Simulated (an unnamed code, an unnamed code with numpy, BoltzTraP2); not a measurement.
# Band extrema and thermoelectric coefficients of LuAlAs2 (invented, CuAu-ordered zincblende type), part 2 of 3

Aim: where do the bands of LuAlAs2 (invented, CuAu-ordered zincblende type) have their extrema, how heavy are electrons and holes, and what Seebeck coefficient follows?

unnamed code; DFT LDA, scalar-relativistic, plane waves, PAW.

So far, gap on the ground-state mesh (eV): step 2 (a first look on a coarse mesh) 0.481; step 3 (rough relaxation) 0.739; step 4 (relaxation) 0.669; step 5 (tighter thresholds) 0.670. The relaxed cell has a = 4.112, c = 6.145 Å (conventional setting).

## Step 6: Band mesh and path

A mesh of 14×14×10 points at fixed density shows where the extrema lie and feeds the interpolation.

Contents of input.yaml:

```yaml
crystal:
  lattice:
    - [4.1115649413, 0.0, 0.0]
    - [0.0, 4.1115649413, 0.0]
    - [0.0, 0.0, 6.1446608562]
  atoms:
    - { symbol: Al, position: [0.0, 0.0, 0.0] }
    - { symbol: Lu, position: [0.5, 0.5, 0.5] }
    - { symbol: As, position: [0.0, 0.5, 0.2222290139] }
    - { symbol: As, position: [0.5, 0.0, 0.7777709861] }
kpoints:
  mp_grid: { grid: [8, 8, 6] }
  band_path:
    path:
      - [[0.0, 0.0, 0.0], [0.0, 0.5, 0.0], [0.5, 0.5, 0.0], [0.0, 0.0, 0.0], [0.0, 0.0, 0.5], [0.0, 0.5, 0.5], [0.5, 0.5, 0.5], [0.0, 0.0, 0.5]]
      - [[0.0, 0.5, 0.0], [0.0, 0.5, 0.5]]
      - [[0.5, 0.5, 0.0], [0.5, 0.5, 0.5]]
    npoints: 8
hamiltonian:
  xc: lda
scf:
  occupations: { method: gaussian, width: 0.01 }
  n_extra_bands: 10
output:
  eigenvalues: true
  boltztrap: { nscf_kmesh: [14, 14, 10] }
checkpoint:
  read: start.run
  write: ck
  compress: false
  write_wavefunctions: false
  write_every: 100000
```

Run with:

```bash
$ dft run input.yaml --threads 2 --pin off --max-ram 5120MiB --backend cpu --events-out ev --progress --plain --runs-dir out
```

Numbers of over 12 decimals in the logs are rounded to 6 here.

The log of the run:

```text
[...]
Crystal: 4 atoms, lattice volume = 103.875 Å³
Basis set: ecut = 420 eV, 2053 PW (Γ)
Bands: 39, of which v1, the nominal top of the filled ones, is band 29 counted from 1 (28 counted from 0)
Symmetry: 8 space group operations
[...]
k-points: 60 of 384 (time reversal used)
[...]
SCF iter   3: F=-24555.455900 eV  HF=-24555.455900 eV  |F-HF|=1.22e-9  |Δ(HF+E_count)|=   1.14e-9  Δρ=6.21e-7  dr2=1.02e-9  ethr=4.34e-12  ⟨swp⟩=2.1  Hψ=7304  notcnv=0
SCF 1 converged in 3 iterations: F = -24555.455900 eV  dr2 = 1.02e-9
[...]
NSCF: frozen V_eff on 75 k-points
[...]
SCF converged after 3 iterations
Free energy (F): -24555.455900 eV
[...]
Internal energy: -24555.455900 eV  (E = F + TS)
E sigma→0 (E₀):  -24555.455900 eV
Fermi energy:    8.026912 eV
[...]
--- Band table (eV; the first three rows and the last of 60) ---
  k-point 0: bands = [... 25 lower, 6.2696, 6.7857, 7.1121, 7.1121, 8.5612, 8.8400, 10.7553, 11.6365, ... 6 higher]
  k-point 1: bands = [... 25 lower, 6.1616, 6.4316, 7.2785, 7.2785, 8.7468, 9.1306, 11.0109, 11.6436, ... 6 higher]
  k-point 2: bands = [... 25 lower, 6.0072, 6.0072, 7.5603, 7.5603, 9.3074, 9.6777, 11.0445, 11.5754, ... 6 higher]
  k-point 59: bands = [... 25 lower, 5.6924, 5.9577, 5.9802, 5.9802, 9.6174, 9.6174, 10.4745, 12.0079, ... 6 higher]
```

The job ended after 44 s (2 threads of Arm Neoverse V2, shared host; peak memory 0.64 GiB; 88 s of CPU time).

Electronic bands along the path, in eV, zero at the Fermi level of the run; v1 is the highest filled band, c1 the lowest empty one:

```tsv
point	v4	v3	v2	v1	c1	c2	c3	c4
Γ	-1.76	-1.24	-0.92	-0.92	0.53	0.81	2.73	3.61
halfway	-2.00	-1.61	-1.32	-0.79	1.12	2.51	3.16	3.71
X	-2.37	-1.88	-1.45	-0.65	2.13	2.26	3.01	3.03
halfway	-2.55	-2.20	-1.81	-0.69	1.19	1.26	2.16	3.97
M	-2.52	-2.03	-2.03	-0.58	0.34	1.35	1.35	3.72
halfway	-2.70	-2.42	-1.37	-0.78	1.78	1.96	2.08	4.17
Γ	-1.76	-1.24	-0.92	-0.92	0.53	0.81	2.73	3.61
halfway	-1.95	-1.92	-0.60	-0.60	0.96	1.36	3.13	3.62
Z	-2.08	-2.08	-0.34	-0.34	1.82	2.23	2.61	2.64
halfway	-1.80	-1.60	-1.04	-0.49	1.45	2.50	2.88	2.90
R	-1.37	-1.37	-1.10	-0.75	1.27	2.35	2.89	3.90
halfway	-3.00	-1.59	-1.55	-1.17	1.57	2.38	2.58	3.46
A	-2.33	-2.07	-2.05	-2.05	1.59	1.59	2.45	3.98
halfway	-2.64	-2.03	-1.14	-0.77	1.72	2.13	2.55	4.14
Z	-2.08	-2.08	-0.34	-0.34	1.82	2.23	2.61	2.64
jump to X	-2.37	-1.88	-1.45	-0.65	2.13	2.26	3.01	3.03
halfway	-1.64	-1.59	-1.41	-0.70	1.69	2.44	2.64	3.53
R	-1.37	-1.37	-1.10	-0.75	1.27	2.35	2.89	3.90
jump to M	-2.52	-2.03	-2.03	-0.58	0.34	1.35	1.35	3.72
halfway	-2.99	-2.04	-2.04	-1.16	1.25	1.47	1.47	3.84
A	-2.33	-2.07	-2.05	-2.05	1.59	1.59	2.45	3.98
```

The path shows an indirect gap of 0.67 eV (valence top at Z, conduction bottom at M). The least direct gap is 0.92 eV.

## Step 7: Locating the extrema

An extremum need not lie on a mesh point. Small steps around each candidate give slope and curvature, and a Newton step moves towards the true extremum.

input.yaml, the sections that differ from step 6:

```yaml
kpoints:
  mp_grid: { grid: [8, 8, 6] }
output:
  eigenvalues: true
  eigenstates:
    kpoints:
      - [0.0, 0.357142857, -0.5]
      - [0.033456403, 0.357142857, -0.5]
      - [0.0, 0.39059926, -0.5]
      - [0.0, 0.357142857, -0.45]
      - [0.023657249, 0.380800106, -0.5]
      - [0.023657249, 0.333485608, -0.5]
      - [0.023657249, 0.357142857, -0.464644661]
      - [0.023657249, 0.357142857, -0.535355339]
      - [0.0, 0.380800106, -0.464644661]
      - [0.0, 0.380800106, -0.535355339]
      - [-0.033456403, 0.357142857, -0.5]
      - [0.0, 0.323686455, -0.5]
      - [0.0, 0.357142857, -0.55]
      - [-0.023657249, 0.333485608, -0.5]
      - [-0.023657249, 0.380800106, -0.5]
      - [-0.023657249, 0.357142857, -0.535355339]
      - [-0.023657249, 0.357142857, -0.464644661]
      - [0.0, 0.333485608, -0.535355339]
      - [0.0, 0.333485608, -0.464644661]
# crystal, hamiltonian, scf, checkpoint: as in step 6
```

The log of the run:

```text
[...]
Crystal: 4 atoms, lattice volume = 103.875 Å³
Basis set: ecut = 420 eV, 2053 PW (Γ)
Bands: 39, of which v1, the nominal top of the filled ones, is band 29 counted from 1 (28 counted from 0)
Symmetry: 8 space group operations
[...]
k-points: 60 of 384 (time reversal used)
[...]
SCF iter   3: F=-24555.455900 eV  HF=-24555.455900 eV  |F-HF|=1.22e-9  |Δ(HF+E_count)|=   1.14e-9  Δρ=6.21e-7  dr2=1.02e-9  ethr=4.34e-12  ⟨swp⟩=2.1  Hψ=7304  notcnv=0
SCF 1 converged in 3 iterations: F = -24555.455900 eV  dr2 = 1.02e-9
[...]
SCF converged after 3 iterations
Free energy (F): -24555.455900 eV
[...]
Internal energy: -24555.455900 eV  (E = F + TS)
E sigma→0 (E₀):  -24555.455900 eV
Fermi energy:    8.026912 eV
[...]
--- Band table (eV; the first three rows and the last of 60) ---
  k-point 0: bands = [... 25 lower, 6.2696, 6.7857, 7.1121, 7.1121, 8.5612, 8.8400, 10.7553, 11.6365, ... 6 higher]
  k-point 1: bands = [... 25 lower, 6.1616, 6.4316, 7.2785, 7.2785, 8.7468, 9.1306, 11.0109, 11.6436, ... 6 higher]
  k-point 2: bands = [... 25 lower, 6.0072, 6.0072, 7.5603, 7.5603, 9.3074, 9.6777, 11.0445, 11.5754, ... 6 higher]
  k-point 59: bands = [... 25 lower, 5.6924, 5.9577, 5.9802, 5.9802, 9.6174, 9.6174, 10.4745, 12.0079, ... 6 higher]
```

It took 13 s on 2 threads; peak memory 0.45 GiB.

## Step 8: Search between mesh points

input.yaml, the sections that differ from step 7:

```yaml
output:
  eigenvalues: true
  eigenstates:
    kpoints:
      - [0.0, 0.379127051, -0.5]
      - [0.011152134, 0.379127051, -0.5]
      - [0.0, 0.390279186, -0.5]
      - [0.0, 0.379127051, -0.483333333]
      - [0.00788575, 0.387012801, -0.5]
      - [0.00788575, 0.371241302, -0.5]
      - [0.00788575, 0.379127051, -0.488214887]
      - [0.00788575, 0.379127051, -0.511785113]
      - [0.0, 0.387012801, -0.488214887]
      - [0.0, 0.387012801, -0.511785113]
      - [-0.011152134, 0.379127051, -0.5]
      - [0.0, 0.367974917, -0.5]
      - [0.0, 0.379127051, -0.516666667]
      - [-0.00788575, 0.371241302, -0.5]
      - [-0.00788575, 0.387012801, -0.5]
      - [-0.00788575, 0.379127051, -0.511785113]
      - [-0.00788575, 0.379127051, -0.488214887]
      - [0.0, 0.371241302, -0.511785113]
      - [0.0, 0.371241302, -0.488214887]
# crystal, kpoints, hamiltonian, scf, checkpoint: as in step 7
```

The log of the run:

```text
[...]
Crystal: 4 atoms, lattice volume = 103.875 Å³
Basis set: ecut = 420 eV, 2053 PW (Γ)
Bands: 39, of which v1, the nominal top of the filled ones, is band 29 counted from 1 (28 counted from 0)
Symmetry: 8 space group operations
[...]
k-points: 60 of 384 (time reversal used)
[...]
--- Band table (eV; the first three rows and the last of 60) ---
  k-point 0: bands = [... 25 lower, 6.2696, 6.7857, 7.1121, 7.1121, 8.5612, 8.8400, 10.7553, 11.6365, ... 6 higher]
  k-point 1: bands = [... 25 lower, 6.1616, 6.4316, 7.2785, 7.2785, 8.7468, 9.1306, 11.0109, 11.6436, ... 6 higher]
  k-point 2: bands = [... 25 lower, 6.0072, 6.0072, 7.5603, 7.5603, 9.3074, 9.6777, 11.0445, 11.5754, ... 6 higher]
  k-point 59: bands = [... 25 lower, 5.6924, 5.9577, 5.9802, 5.9802, 9.6174, 9.6174, 10.4745, 12.0079, ... 6 higher]
[key lines of the parts left out:]
SCF converged after 3 iterations
Free energy (F): -24555.455900 eV
Fermi energy:    8.026912 eV
```

Wall time 13 s (2 threads); peak memory 0.45 GiB.

## Step 9: Curvature at the band edges

The curvature is taken from levels at small steps around each extremum, in 13 directions and at two step lengths.

input.yaml, the sections that differ from step 8:

```yaml
output:
  eigenvalues: true
  eigenstates:
    kpoints:
      - [-0.5, -0.5, 0.0]
      - [-0.494764993, -0.5, 0.0]
      - [-0.5, -0.494764993, 0.0]
      - [-0.5, -0.5, 0.007823625]
      - [-0.496298291, -0.496298291, 0.0]
      - [-0.496298291, -0.503701709, 0.0]
      - [-0.496298291, -0.5, 0.005532138]
      - [-0.496298291, -0.5, -0.005532138]
      [... 257 more points cut here ...]
# crystal, kpoints, hamiltonian, scf, checkpoint: as in step 8
```

The log of the run:

```text
[...]
Crystal: 4 atoms, lattice volume = 103.875 Å³
Basis set: ecut = 420 eV, 2053 PW (Γ)
Bands: 39, of which v1, the nominal top of the filled ones, is band 29 counted from 1 (28 counted from 0)
Symmetry: 8 space group operations
[...]
k-points: 60 of 384 (time reversal used)
[...]
SCF iter   3: F=-24555.455900 eV  HF=-24555.455900 eV  |F-HF|=1.22e-9  |Δ(HF+E_count)|=   1.14e-9  Δρ=6.21e-7  dr2=1.02e-9  ethr=4.34e-12  ⟨swp⟩=2.1  Hψ=7304  notcnv=0
SCF 1 converged in 3 iterations: F = -24555.455900 eV  dr2 = 1.02e-9
[...]
SCF converged after 3 iterations
Free energy (F): -24555.455900 eV
[...]
Internal energy: -24555.455900 eV  (E = F + TS)
E sigma→0 (E₀):  -24555.455900 eV
Fermi energy:    8.026912 eV
[...]
--- Band table (eV; the first three rows and the last of 60) ---
  k-point 0: bands = [... 25 lower, 6.2696, 6.7857, 7.1121, 7.1121, 8.5612, 8.8400, 10.7553, 11.6365, ... 6 higher]
  k-point 1: bands = [... 25 lower, 6.1616, 6.4316, 7.2785, 7.2785, 8.7468, 9.1306, 11.0109, 11.6436, ... 6 higher]
  k-point 2: bands = [... 25 lower, 6.0072, 6.0072, 7.5603, 7.5603, 9.3074, 9.6777, 11.0445, 11.5754, ... 6 higher]
  k-point 59: bands = [... 25 lower, 5.6924, 5.9577, 5.9802, 5.9802, 9.6174, 9.6174, 10.4745, 12.0079, ... 6 higher]
```

Elapsed: 49 s, on 2 threads; peak memory 0.71 GiB; 97 s of CPU time.

Numbers from this step:

```yaml
gap: 0.6697 eV
least_direct_gap_at_the_extrema: 0.9179 eV
```

Principal masses from central differences at 0.008 and 0.03 1/Å; none where several bands meet, where no mass tensor could be fitted or where the gap at the point is too small for a parabola. Band extrema:

```tsv
band	point	k1	k2	k3	valleys in the zone	degeneracy	E - E_VBM (eV)	direct gap there (eV)	m1 (m_e)	m2 (m_e)	m3 (m_e)	DOS mass of one valley (m_e)	conductivity mass (m_e)	non-parabolicity (1/eV)
conduction	M	-0.5	-0.5	0	1	1	0.6697	0.9179	0.216	0.691	0.691	0.469	0.399	-
conduction	Γ	0	0	0	1	1	0.8691	1.449	0.163	0.163	0.658	0.259	0.217	-
conduction	(0,0.38,-0.5)	0	0.3819	-0.5	4	1	1.568	1.89	0.2	0.404	0.997	0.432	0.354	-
valence	Z	0	0	-0.5	1	2	0	2.155	-	-	-	-	-	-
valence	M	-0.5	-0.5	0	1	1	-0.2482	0.9179	0.362	5.39	5.39	2.19	0.958	-
```

Cartesian directions of the cell. Directional masses, by row:

```tsv
band	point	branch from the edge	offset from the edge (eV)	m along 100 (m_e)	m along 010 (m_e)	m along 001 (m_e)	m along 110 (m_e)	m along 101 (m_e)	m along 011 (m_e)	m along 111 (m_e)
conduction	M	1	0	0.69	0.69	0.216	0.691	0.329	0.329	0.399
conduction	Γ	1	0	0.163	0.163	0.658	0.162	0.261	0.261	0.217
conduction	(0,0.38,-0.5)	1	0	0.201	0.997	0.404	0.334	0.268	0.575	0.354
valence	Z	1	0	3.5	3.5	0.774	2.07	1.27	1.27	1.32
valence	Z	2	0	0.357	0.357	0.774	0.384	0.488	0.488	0.462
valence	M	1	0	5.33	5.33	0.362	5.36	0.68	0.68	0.96
```

The refined gap is 0.670 eV, within a few meV of the value on the ground-state mesh. Spin–orbit coupling is left out, and with these heavy atoms it can move the edges and change the masses.

## Step 10: Boltzmann transport at constant relaxation time

Boltzmann transport with one relaxation time: doping only moves the chemical potential, and τ drops out of the Seebeck and Hall coefficients.

This step: DFT LDA, scalar-relativistic, plane waves, PAW (unnamed code with numpy post-processing).

Numbers from this step:

| Property | Result |
| --- | --- |
| hole density-of-states mass at 300 K | 2.03 m_e, all valleys |
| electron density-of-states mass at 300 K | 0.466 m_e, all valleys; rough where light |
| gap used | 0.6697 eV |

Rigid bands, constant relaxation time; rows that the mesh does not resolve are left out; y agrees with x. Transport, by row, the first 40 of 48 rows:

```tsv
T (K)	doping (cm^-3, + holes)	mu - E_VBM (eV)	S x (uV/K)	S z (uV/K)	sigma/tau x (1/(Ω m s))	sigma/tau z (1/(Ω m s))	kappa_e/tau x (W/(m K s))	kappa_e/tau z (W/(m K s))	S² sigma/tau x (W/(m K² s))	S² sigma/tau z (W/(m K² s))	R_H, B along z (cm³/C)	Lorenz number (1e-8 V²/K²)	conductivity mass (m_e)	minority/majority carriers	mean S with tau ~ 1/DOS (uV/K)
300	-1.00e21	1.201	-33.2	-19.4	4.69e19	5.53e19	3.47e14	3.96e14	5.17e10	2.07e10	-0.00328	2.44	0.567	4.90e-22	-2.4
300	-3.00e20	0.9687	-50.8	-31.8	1.38e19	2.46e19	9.98e13	1.75e14	3.57e10	2.49e10	-0.0236	2.39	0.485	1.30e-17	-14.4
300	-1.00e20	0.8263	-76.4	-61	4.11e18	1.04e19	3.02e13	6.98e13	2.39e10	3.86e10	-0.0649	2.34	0.455	9.50e-15	-35.3
300	-3.00e19	0.7349	-134.6	-124	1.20e18	3.44e18	7.87e12	2.08e13	2.17e10	5.30e10	-0.21	2.08	0.434	1.10e-12	-91.6
300	-1.00e19	0.6863	-210.8	-201.9	4.00e17	1.19e18	2.48e12	6.73e12	1.78e10	4.85e10	-0.631	1.96	0.425	2.10e-11	-161.7
300	-3.00e18	0.6477	-306.6	-298.7	1.20e17	3.62e17	7.25e11	1.98e12	1.13e10	3.23e10	-2.1	1.9	0.421	3.20e-10	-254.6
300	-1.00e18	0.6171	-398.8	-391.3	4.02e16	1.21e17	2.40e11	6.57e11	6.39e9	1.86e10	-6.3	1.88	0.419	3.10e-9	-345.9
300	-1.00e17	0.5566	-596	-588.8	4.02e15	1.22e16	2.39e10	6.55e10	1.43e9	4.22e9	-62.9	1.87	0.418	3.20e-7	-542.8
300	1.00e17	0.1703	783.4	780.9	1.84e15	3.45e15	1.03e10	1.90e10	1.13e9	2.10e9	126	1.85	1.19	3.30e-7	734.7
300	1.00e18	0.1106	585	582.6	1.84e16	3.45e16	1.03e11	1.90e11	6.28e9	1.17e10	12.6	1.85	1.19	3.20e-9	536.5
300	3.00e18	0.082	490.6	488.1	5.50e16	1.04e17	3.10e11	5.70e11	1.32e10	2.47e10	4.2	1.86	1.19	3.60e-10	442.1
300	1.00e19	0.05	387.5	385.1	1.84e17	3.45e17	1.04e12	1.91e12	2.75e10	5.11e10	1.26	1.87	1.19	3.10e-11	339.4
300	3.00e19	0.0191	294.8	292.6	5.50e17	1.03e18	3.15e12	5.78e12	4.78e10	8.83e10	0.417	1.89	1.19	3.10e-12	247.8
300	1.00e20	-0.0205	198.2	196	1.83e18	3.41e18	1.09e13	1.99e13	7.17e10	1.31e11	0.123	1.97	1.2	2.00e-13	153.7
300	3.00e20	-0.0714	123	120.1	5.39e18	9.99e18	3.50e13	6.25e13	8.15e10	1.44e11	0.0398	2.13	1.22	9.40e-15	83.4
300	1.00e21	-0.1675	68.1	61.2	1.76e19	3.08e19	1.25e14	2.15e14	8.14e10	1.16e11	0.0103	2.35	1.28	6.90e-17	31.8
600	-1.00e21	1.189	-64.9	-44.7	4.68e19	5.41e19	7.01e14	8.05e14	1.98e11	1.08e11	-0.00361	2.49	0.572	2.20e-11	-7.5
600	-3.00e20	0.9553	-97.5	-66.9	1.38e19	2.36e19	2.01e14	3.21e14	1.31e11	1.06e11	-0.0211	2.36	0.496	6.90e-9	-29.8
600	-1.00e20	0.8082	-147.5	-116.4	4.26e18	9.67e18	6.28e13	1.18e14	9.27e10	1.31e11	-0.0664	2.23	0.465	3.50e-7	-75.3
600	-3.00e19	0.7027	-225.2	-198.7	1.24e18	3.17e18	1.75e13	3.53e13	6.28e10	1.25e11	-0.216	2.07	0.449	9.10e-6	-155.1
600	-1.00e19	0.632	-311	-286.3	4.10e17	1.09e18	5.67e12	1.17e13	3.97e10	8.91e10	-0.645	2.01	0.443	1.10e-4	-240.7
600	-3.00e18	0.5648	-410.6	-386.9	1.23e17	3.30e17	1.78e12	3.66e12	2.07e10	4.94e10	-2.14	2.09	0.441	0.0013	-340.7
600	-1.00e18	0.5071	-496.3	-475.2	4.16e16	1.12e17	8.75e11	1.72e12	1.02e10	2.52e10	-6.27	2.97	0.439	0.012	-432.8
600	-1.00e17	0.4148	-417.6	-467	8.27e15	2.12e16	1.69e12	3.12e12	1.44e9	4.62e9	-23.2	28.7	-	0.42	-563.1
600	1.00e17	0.3695	65.7	-77.1	5.95e15	1.34e16	2.27e12	4.74e12	25700000	79500000	-4.37	61.2	-	0.42	-539.1
600	1.00e18	0.2777	642	616.1	1.83e16	3.37e16	9.35e11	2.20e12	7.56e9	1.28e10	10.4	9.63	1.22	0.012	281.9
600	3.00e18	0.2213	585.8	576.3	5.31e16	9.66e16	8.86e11	1.72e12	1.82e10	3.21e10	3.79	2.87	1.25	0.0014	478.4
600	1.00e19	0.1585	487	479.5	1.76e17	3.20e17	2.20e12	3.78e12	4.18e10	7.35e10	1.15	2.03	1.26	1.20e-4	419.2
600	3.00e19	0.1001	393.7	386.3	5.28e17	9.57e17	6.42e12	1.09e13	8.19e10	1.43e11	0.382	1.96	1.26	1.30e-5	329.5
600	1.00e20	0.0325	293.4	285.8	1.75e18	3.16e18	2.15e13	3.62e13	1.51e11	2.58e11	0.113	1.98	1.27	1.10e-6	229.7
600	3.00e20	-0.0389	208	199.7	5.19e18	9.26e18	6.53e13	1.10e14	2.25e11	3.69e11	0.0366	2.04	1.29	8.90e-8	143.8
600	1.00e21	-0.1438	131.5	122.4	1.65e19	2.82e19	2.14e14	3.56e14	2.86e11	4.23e11	0.00989	2.13	1.38	3.50e-9	60.6
900	-1.00e21	1.17	-96.2	-69.4	4.64e19	5.30e19	1.05e15	1.21e15	4.30e11	2.55e11	-0.00387	2.53	0.58	1.30e-7	-14.5
900	-3.00e20	0.9318	-141.9	-102	1.38e19	2.22e19	3.12e14	4.45e14	2.77e11	2.31e11	-0.019	2.39	0.51	9.30e-6	-50.4
900	-1.00e20	0.7757	-205.2	-162.8	4.39e18	8.83e18	1.00e14	1.59e14	1.85e11	2.34e11	-0.0626	2.26	0.48	2.10e-4	-111.6
900	-3.00e19	0.6505	-291.3	-250.7	1.29e18	2.87e18	3.13e13	5.16e13	1.10e11	1.80e11	-0.21	2.33	0.467	0.0035	-200.1
900	-1.00e19	0.5577	-364.6	-328.5	4.46e17	1.02e18	1.72e13	2.83e13	5.93e10	1.10e11	-0.593	3.65	-	0.034	-286.2
900	-3.00e18	0.4796	-360.9	-347.3	1.83e17	4.14e17	2.23e13	3.67e13	2.38e10	4.99e10	-1.27	11.6	-	0.24	-359.9
900	-1.00e18	0.4436	-277	-291.6	1.30e17	2.88e17	2.87e13	4.81e13	1.00e10	2.45e10	-1.44	21.4	-	0.6	-385.7
900	-1.00e17	0.4258	-201.1	-234.1	1.15e17	2.49e17	3.18e13	5.45e13	4.65e9	1.36e10	-1.33	27.4	-	0.95	-392.9
```

Mean of the diagonal. Seebeck coefficient against p-type doping:

```tsv
p-type doping (cm^-3)	300 K (μV/K)	600 K (μV/K)	900 K (μV/K)
1.0e17	782	18.1	-193
1.0e18	584	633	-96.5
3.0e18	490	583	130
1.0e19	387	484	432
3.0e19	294	391	440
1.0e20	197	291	351
3.0e20	122	205	263
1.0e21	65.8	128	174
```

The density of states has structure finer than the step of the table below, so its rows give means over 0.1 eV, whole bins alone (the curve runs from -1.5 to 2.16 eV). Peaks (eV: height): -1.28: 5.75, -0.80: 7.72, -0.38: 7.38, 2.00: 5.15.

Density of states against energy, zero at the valence-band maximum; means over each step:

```tsv
energy (eV)	density of states (states/eV/cell)
-1.4	4.82
-1.3	5.35
-1.2	4.18
-1.1	3.40
-1.0	2.70
-0.9	2.97
-0.8	4.54
-0.7	2.00
-0.6	2.89
-0.5	5.23
-0.4	6.45
-0.3	2.72
-0.2	1.09
-0.1	0.681
0.0	0.156
0.1	0
0.2	0
0.3	0
0.4	0
0.5	0
0.6	0
0.7	0.0347
0.8	0.0892
0.9	0.144
1.0	0.222
1.1	0.316
1.2	0.468
1.3	0.643
1.4	0.839
1.5	1.21
1.6	1.94
1.7	2.62
1.8	3.30
1.9	4.32
2.0	4.95
2.1	4.01
```

The hot, lightly doped rows show conduction by both carriers. Its onset is set by the gap, which a semilocal level does not get right.

Settings: bands on 14×14×10 points, 1389 star functions (5 a point), sums on 81×81×55; no shift of the gap.

The thermal density-of-states mass of electrons, 0.47 mₑ, agrees with 0.47 mₑ from the curvature and the valley count.

(Continued in part 3 of 3.)

[Launcher and loader lines and one remark on files are left out of these logs.]

[Logs are printed without paths, hosts, clocks, repeated set-up lines and the standing remarks that a program may print on its own settings, such as how far it seeks lower states.]

[Hosts, paths, dates, database ids (printed as entryN), source tags and the programs' standing remarks are cut or masked in the printed files.]
